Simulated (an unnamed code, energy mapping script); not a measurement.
# VSe2 in a distorted CdI2 structure: energy mapping under PBE+U (3.2 eV)

Aim: the exchange couplings of VSe2 in a distorted CdI2 structure from the energies of a few collinear orders, and the ordering temperature that they give.

Calculated with the unnamed code; PBE with U = 3.2 eV on V d, ortho-atomic projectors; plane waves, U on orthogonalised atomic orbitals unless named otherwise, collinear spin, no spin–orbit coupling.

This is a report of a sequence of runs, with most program output left out.

## Step 1: The starting structure

The structure is monoclinic, space group C2/m (No. 12). Conventional cell: a = 5.783 Å, b = 3.563 Å, c = 5.842 Å, α = 90.00°, β = 90.55°, γ = 90.00°. Nearest to V lie 6 Se at 2.47 to 2.54 Å. Se has 3 V at 2.47 to 2.54 Å nearest. CdI2 prototype, lattice guessed from radii. Farther neighbours and most contacts between anions are not listed.

This cell was built for the study (CdI2 prototype, lattice guessed from radii), not taken from an experiment; the compound need not form in this structure.

The cell was relaxed beforehand in the unnamed code under PBE with U = 2.56 eV on V d, ortho-atomic projectors, D3(BJ) dispersion, from parallel moments.

The U corrects the self-interaction that lets semilocal functionals spread d and f electrons too far. Its value here is typed, not computed.

## Step 2: A first run with parallel moments

One run in the crystal's own cell, under PBE with U = 3.04 eV on V d, ortho-atomic projectors, shows which elements keep a moment. Transition or f elements with 0.3 μB or more enter the spin model; moments induced on other atoms do not.

Input file input.yaml:

```yaml
crystal:
  lattice:
    - [3.394713549, -0.096970505, -0.014241321]
    - [-1.781383727, 3.085389861, 0.0]
    - [-0.02349802, -0.01356684, 5.842105324]
  atoms:
    - { symbol: V, position: [0.0, 0.0, 0.0], spin: 2.0 }
    - { symbol: Se, position: [0.335651161, 0.66782558, 0.262683634] }
    - { symbol: Se, position: [0.664348839, 0.33217442, 0.737316366] }
magnetization:
  spin_polarized: true
kpoints:
  mp_grid: { grid: [9, 9, 5] }
hamiltonian:
  xc: pbe
  hubbard:
    sites: [{ species: V, l: d, u_eff: 3.04 }]
    projectors: ortho-atomic
scf:
  occupations: { method: fermi_dirac, width: 0.05 }
output:
  eigenvalues: true
```

Started as:

```
> dft run input.yaml --threads 4 --pin off --max-ram 8192MiB --backend cpu --events-out ev --progress --plain --runs-dir out
```

It took 98 s on 4 threads of Arm Neoverse V1, shared host; peak memory 1.9 GiB; 6.2 min of CPU time.

Spin moment in the sphere by atom:

```csv
atom,spin moment in the sphere (μB)
V1,1.51
Se2,-0.19
Se3,-0.19
```

The run ends ferromagnetic; V carries the moments.

## Step 3: A run to fix the orbital filling

A corrected shell can settle in several orbital fillings. One parallel run, with an occupation width a fifth wider than the orders use, therefore is to supply the occupation matrices. All orders start from them.

Edit input.yaml of step 2 so:

```diff
@@ -16,6 +16,6 @@
   hubbard:
-    sites: [{ species: V, l: d, u_eff: 3.04 }]
+    sites: [{ species: V, l: d, u_eff: 3.2 }]
     projectors: ortho-atomic
 scf:
-  occupations: { method: fermi_dirac, width: 0.05 }
+  occupations: { method: fermi_dirac, width: 0.06 }
 output:
```

Elapsed: 1.7 min, on 4 threads; peak memory 1.9 GiB.

This step gave:

```yaml
final_state: ferromagnetic
electrons_in_the_corrected_shells: 3.717 e
largest_moment: 1.534 μB
```

## Step 4: Parallel start in cell A (6 atoms)

The parallel order is the zero of energy for this cell and mesh.

Input file input.yaml:

```yaml
crystal:
  lattice:
    - [-1.781383727, 3.085389861, 0.0]
    - [-5.008043371, -2.891448851, 0.028482642]
    - [3.371215529, -0.110537345, 5.827864003]
  atoms:
    - { symbol: V, position: [0.5, 0.5, 0.0], spin: 2.0 }
    - { symbol: V, position: [0.0, 0.0, 0.0], spin: 2.0 }
    - { symbol: Se, position: [0.131341816, 0.463516237, 0.262683634] }
    - { symbol: Se, position: [0.631341817, 0.963516237, 0.262683634] }
    - { symbol: Se, position: [0.868658184, 0.536483763, 0.737316366] }
    - { symbol: Se, position: [0.368658184, 0.036483763, 0.737316366] }
magnetization:
  spin_polarized: true
kpoints:
  mp_grid: { grid: [8, 5, 8] }
hamiltonian:
  xc: pbe
  hubbard:
    sites:
      - { species: V, l: d, u_eff: 3.2 }
      - { site: 0, l: d, u_eff: 3.2, starting_ns: [{ spin: up, occupation_matrix: v1_major }, { spin: down, occupation_matrix: v1_minor }] }
      - { site: 1, l: d, u_eff: 3.2, starting_ns: [{ spin: up, occupation_matrix: v1_major }, { spin: down, occupation_matrix: v1_minor }] }
    projectors: ortho-atomic
    occupation_matrices:
      v1_major:
        matrix:
          - [0.313, -0.057, -0.033, 0.065, 0.113]
          - [-0.057, 0.649, 0.022, -0.031, -0.175]
          - [-0.033, 0.022, 0.623, -0.139, -0.031]
          - [0.065, -0.031, -0.139, 0.51, 0.156]
          - [0.113, -0.175, -0.031, 0.156, 0.69]
      v1_minor:
        matrix:
          - [0.102, 0.012, 0.007, -0.004, -0.006]
          - [0.012, 0.26, 0.013, 0.012, 0.119]
          - [0.007, 0.013, 0.246, 0.105, 0.012]
          - [-0.004, 0.012, 0.105, 0.165, -0.004]
          - [-0.006, 0.119, 0.012, -0.004, 0.16]
scf:
  occupations: { method: fermi_dirac, width: 0.05 }
output:
  eigenvalues: true
  write_density: true
  write_potential: true
  elf: true
  volumetric_format: npy
```

Run time: 71 s. Hardware: 4 threads; peak memory 1.8 GiB.

Spin moment in the sphere by atom:

```csv
atom,spin moment in the sphere (μB)
V1,1.54
V2,1.54
Se3,-0.19
Se4,-0.19
Se5,-0.19
Se6,-0.19
```

The run ends ferromagnetic.

Spin density in the ac plane at fractional y = 0.000, with atoms of V and Se within 0.2 Å of it.

Ten even steps from '_' (-0.1 e/Å³) to '@' (2.0 e/Å³), each cell a mean:
```
##==::..______________::==**
--..____________________..--
..______________________....
____________________________
____________________________
____________________________
____________________________
____________________________
____________________________
____________________________
____________________________
____________________________
____________________________
____________________________
____________________________
____________________________
____________________________
____________________________
____________________________
____________________________
....________________________
::::..____________________..
**++--..______________..::==
@@##==::______________::==##
```
Columns run along a (3.6 Å), rows up along c (6.7 Å). Atoms in or near the plane, at fractional coordinates: V at (0.00, 0.00), Se at (0.63, 0.26), Se at (0.37, 0.74).

ELF in the ac plane at fractional y = 0.000, with atoms of V and Se within 0.2 Å of it. It is the smooth field of the valence electrons, not physical close to the nuclei.

Ten even steps from '0' (0.04) to '9' (0.86), each cell a mean:
```
88631222212588
86323555431478
32257778762234
13688888985211
47898668997311
68984237997312
78973247986213
78986679974103
78999999851002
58999998520001
25799863100000
02455321123321
10000013688864
31000147999997
52002589999998
62014799867898
62126897434898
52147996325898
31248997557997
11136898888874
33214788888632
77522466664225
88741233321368
78851111111588
```
Columns run along a (3.6 Å), rows up along c (6.7 Å). Atoms in or near the plane, at fractional coordinates: V at (0.00, 0.00), Se at (0.63, 0.26), Se at (0.37, 0.74).

## Step 5: Run 2 (compensated +−; cell A, 6 atoms)

This order reverses 4 of the 4 neighbours at 3.40 Å and 0 of the 2 neighbours at 3.56 Å, counted for an average magnetic atom.

Edit input.yaml of step 4 so:

```diff
@@ -7,3 +7,3 @@
     - { symbol: V, position: [0.5, 0.5, 0.0], spin: 2.0 }
-    - { symbol: V, position: [0.0, 0.0, 0.0], spin: 2.0 }
+    - { symbol: V, position: [0.0, 0.0, 0.0], spin: -2.0 }
     - { symbol: Se, position: [0.131341816, 0.463516237, 0.262683634] }
@@ -22,3 +22,3 @@
       - { site: 0, l: d, u_eff: 3.2, starting_ns: [{ spin: up, occupation_matrix: v1_major }, { spin: down, occupation_matrix: v1_minor }] }
-      - { site: 1, l: d, u_eff: 3.2, starting_ns: [{ spin: up, occupation_matrix: v1_major }, { spin: down, occupation_matrix: v1_minor }] }
+      - { site: 1, l: d, u_eff: 3.2, starting_ns: [{ spin: up, occupation_matrix: v1_minor }, { spin: down, occupation_matrix: v1_major }] }
     projectors: ortho-atomic
```

The job ended after 39 s (4 threads; peak memory 1.7 GiB).

Spin moment in the sphere by atom:

```csv
atom,spin moment in the sphere (μB)
V1,1.57
V2,-1.57
Se3,-0.04
Se4,0.04
Se5,-0.04
Se6,0.04
```

The run ends antiferromagnetic, 11.07 meV a magnetic atom above the parallel order of its cell (energies taken at zero occupation width, not the printed F).

Spin density in the ac plane at fractional y = 0.000, with atoms of V and Se within 0.2 Å of it.

Ten even steps from '_' (-2.0 e/Å³) to '@' (0.0 e/Å³), each cell a mean:
```
--++%%@@@@@@@@@@@@@@@@%%**--
##%%@@@@@@@@@@@@@@@@@@@@%%##
@@@@@@@@@@@@@@@@@@@@@@@@@@@@
@@@@@@@@@@@@@@@@@@@@@@@@@@@@
@@@@@@@@@@@@@@@@@@@@@@@@@@@@
@@@@@@@@@@@@@@@@@@@@@@@@@@@@
@@@@@@@@@@@@@@@@@@@@@@@@@@@@
@@@@@@@@@@@@@@@@@@@@@@@@@@@@
@@@@@@@@@@@@@@@@@@@@@@@@@@@@
@@@@@@@@@@@@@@@@@@@@@@@@@@@@
@@@@@@@@@@@@@@@@@@@@@@@@@@@@
@@@@@@@@@@@@@@@@@@@@@@@@@@@@
@@@@@@@@@@@@@@@@@@@@@@@@@@@@
@@@@@@@@@@@@@@@@@@@@@@@@@@@@
@@@@@@@@@@@@@@@@@@@@@@@@@@@@
@@@@@@@@@@@@@@@@@@@@@@@@@@@@
@@@@@@@@@@@@@@@@@@@@@@@@@@@@
@@@@@@@@@@@@@@@@@@@@@@@@@@@@
@@@@@@@@@@@@@@@@@@@@@@@@@@@@
@@@@@@@@@@@@@@@@@@@@@@@@@@@@
@@@@@@@@@@@@@@@@@@@@@@@@@@@@
%%%%@@@@@@@@@@@@@@@@@@@@@@@@
--++##@@@@@@@@@@@@@@@@@@%%**
__::**%%@@@@@@@@@@@@@@%%**::
```
Columns run along a (3.6 Å), rows up along c (6.7 Å). Atoms in or near the plane, at fractional coordinates: V at (0.00, 0.00), Se at (0.63, 0.26), Se at (0.37, 0.74).

ELF in the ac plane at fractional y = 0.000, with atoms of V and Se within 0.2 Å of it. It is the smooth field of the valence electrons, not physical close to the nuclei.

Ten even steps from '0' (0.04) to '9' (0.85), each cell a mean:
```
88621233211588
76313566521478
32257888762123
13688888985100
47998668997311
68984237997312
78973248986213
79986679974103
79999999852003
58999998520001
25789863100000
02455321123321
10000013678864
31000147999997
52002589999998
62014799867898
62126897434898
52148996325898
31148997557997
10037898889874
22114788888631
77522466664225
88741133321268
78730112100478
```
Columns run along a (3.6 Å), rows up along c (6.7 Å). Atoms in or near the plane, at fractional coordinates: V at (0.00, 0.00), Se at (0.63, 0.26), Se at (0.37, 0.74).

## Step 6: Run 3 (parallel; cell B, 6 atoms)

A new cell needs its own zero of energy.

This run holds the same structure in another cell (a 3.563 → 3.396 Å, b 5.783 → 5.842 Å, c 6.734 → 6.076 Å, α 114.9 → 90.3°, β 105.3 → 93.2°, γ 90.0 → 90.5°).

Input file input.yaml:

```yaml
crystal:
  lattice:
    - [-3.394713549, 0.096970505, 0.014241321]
    - [0.02349802, 0.01356684, -5.842105324]
    - [0.168053905, -6.073809217, 0.014241321]
  atoms:
    - { symbol: V, position: [0.5, 0.0, 0.5], spin: 2.0 }
    - { symbol: V, position: [0.0, 0.0, 0.0], spin: 2.0 }
    - { symbol: Se, position: [0.498261629, 0.737316366, 0.16608721] }
    - { symbol: Se, position: [0.998261629, 0.737316366, 0.66608721] }
    - { symbol: Se, position: [0.001738371, 0.262683634, 0.33391279] }
    - { symbol: Se, position: [0.501738371, 0.262683634, 0.83391279] }
magnetization:
  spin_polarized: true
kpoints:
  mp_grid: { grid: [8, 5, 5] }
hamiltonian:
  xc: pbe
  hubbard:
    sites:
      - { species: V, l: d, u_eff: 3.2 }
      - { site: 0, l: d, u_eff: 3.2, starting_ns: [{ spin: up, occupation_matrix: v1_major }, { spin: down, occupation_matrix: v1_minor }] }
      - { site: 1, l: d, u_eff: 3.2, starting_ns: [{ spin: up, occupation_matrix: v1_major }, { spin: down, occupation_matrix: v1_minor }] }
    projectors: ortho-atomic
    occupation_matrices:
      v1_major:
        matrix:
          - [0.313, -0.057, -0.033, 0.065, 0.113]
          - [-0.057, 0.649, 0.022, -0.031, -0.175]
          - [-0.033, 0.022, 0.623, -0.139, -0.031]
          - [0.065, -0.031, -0.139, 0.51, 0.156]
          - [0.113, -0.175, -0.031, 0.156, 0.69]
      v1_minor:
        matrix:
          - [0.102, 0.012, 0.007, -0.004, -0.006]
          - [0.012, 0.26, 0.013, 0.012, 0.119]
          - [0.007, 0.013, 0.246, 0.105, 0.012]
          - [-0.004, 0.012, 0.105, 0.165, -0.004]
          - [-0.006, 0.119, 0.012, -0.004, 0.16]
scf:
  occupations: { method: fermi_dirac, width: 0.05 }
output:
  eigenvalues: true
```

Wall time 42 s (4 threads); peak memory 1.3 GiB.

The run ends ferromagnetic. For each magnetic atom its energy differs from the parallel run of the first cell by -3.33 meV, an error that one common reference would have brought in.

## Step 7: Compensated +− start in cell B (6 atoms)

This order reverses 2 of the 4 neighbours at 3.40 Å and 2 of the 2 neighbours at 3.56 Å, counted for an average magnetic atom.

Edit input.yaml of step 6 so:

```diff
@@ -7,3 +7,3 @@
     - { symbol: V, position: [0.5, 0.0, 0.5], spin: 2.0 }
-    - { symbol: V, position: [0.0, 0.0, 0.0], spin: 2.0 }
+    - { symbol: V, position: [0.0, 0.0, 0.0], spin: -2.0 }
     - { symbol: Se, position: [0.498261629, 0.737316366, 0.16608721] }
@@ -22,3 +22,3 @@
       - { site: 0, l: d, u_eff: 3.2, starting_ns: [{ spin: up, occupation_matrix: v1_major }, { spin: down, occupation_matrix: v1_minor }] }
-      - { site: 1, l: d, u_eff: 3.2, starting_ns: [{ spin: up, occupation_matrix: v1_major }, { spin: down, occupation_matrix: v1_minor }] }
+      - { site: 1, l: d, u_eff: 3.2, starting_ns: [{ spin: up, occupation_matrix: v1_minor }, { spin: down, occupation_matrix: v1_major }] }
     projectors: ortho-atomic
```

Run time: 64 s. Hardware: 4 threads; peak memory 1.3 GiB.

The run ends antiferromagnetic, 6.11 meV a magnetic atom above the parallel order of its cell (energies taken at zero occupation width, not the printed F).

## Step 8: The fit

Each energy difference is a sum of couplings weighted by the pairs that the order reverses. A few near shells are fitted to the differences by least squares. Energies are those extrapolated to zero occupation width, not the free energies F.

The orders that converged (zero: parallel moments in the same cell):

```csv
order,atoms,energy (meV a magnetic atom),moments (μB),moments kept as typed,"opposed neighbours at 3.40, 3.56 Å"
parallel in cell A,6,0.00,1.54,yes,"0, 0"
compensated +− in cell A,6,11.07,1.57,yes,"4, 0"
parallel in cell B,6,0.00,1.54,yes,"0, 0"
compensated +− in cell B,6,6.11,1.59,yes,"2, 2"
```

Couplings from the energies, with E = −Σ J e·e over ordered pairs:

```csv
pair,distance (Å),neighbours,J (meV)
V–V,3.40,4,1.38
V–V,3.56,2,0.144
```

Limits of this fit: near shells that these orders cannot separate enter the values; the parallel runs differ by 3.3 meV between cells, so mesh or basis is not converged.

## Step 9: Outcome

| Item | Value |
| --- | --- |
| lowest order tried | parallel |
| largest fitted value (a combination of shells), V–V at 3.40 Å | 1.38 meV |

Of the orders tried, VSe2 in a distorted CdI2 structure prefers parallel moments under PBE+U (3.2 eV). How the layers stack magnetically is not fixed by these couplings. The largest fitted coupling is the V–V pair at 3.40 Å, ferromagnetic at 1.4 meV, across a ligand at about 85°. The orders also reverse pairs at 5.78, 5.84 and 6.08 Å, which are not fitted, so the fitted values hold their part too. 2 energy differences fix 2 couplings with none to spare, so the fit tests nothing. In the fitted orders moments change by up to 3.5 % against the parallel run of the same cell, so their size stays put. Every order is gapless on its mesh at this level. In a metal exchange reaches farther, and a short model of fixed moments is less apt; where the compound is in fact an insulator, these couplings come from a wrongly metallic state. With a near shell that the orders cannot separate, no temperature is given. The fit is in doubt: the parallel runs differ by 3.3 meV between cells, so mesh or basis is not converged. The couplings are then rough, the small ones most of all. The program narrowed the symmetry for the carried occupation matrices. Where that marks an ordered orbital filling, bonds of one length need not share one coupling; each fitted J is a mean over the bonds that the orders reverse. The cell was built from a prototype and relaxed; a distortion that needs a larger cell, or another structure that the compound may prefer, is not captured.

[Logs and program files are shortened in this print: banners, set-up blocks, solver, clock and traceback lines can be left out without a mark of their own.]

[Logs are printed without paths, hosts, clocks, repeated set-up lines and the standing remarks that a program may print on its own settings, such as how far it seeks lower states.]

[Hosts, paths, dates, database ids (printed as entryN), source tags and the programs' standing remarks are cut or masked in the printed files.]

[Where a cell is said to come from a database of computed structures, the database is the Materials Project.]
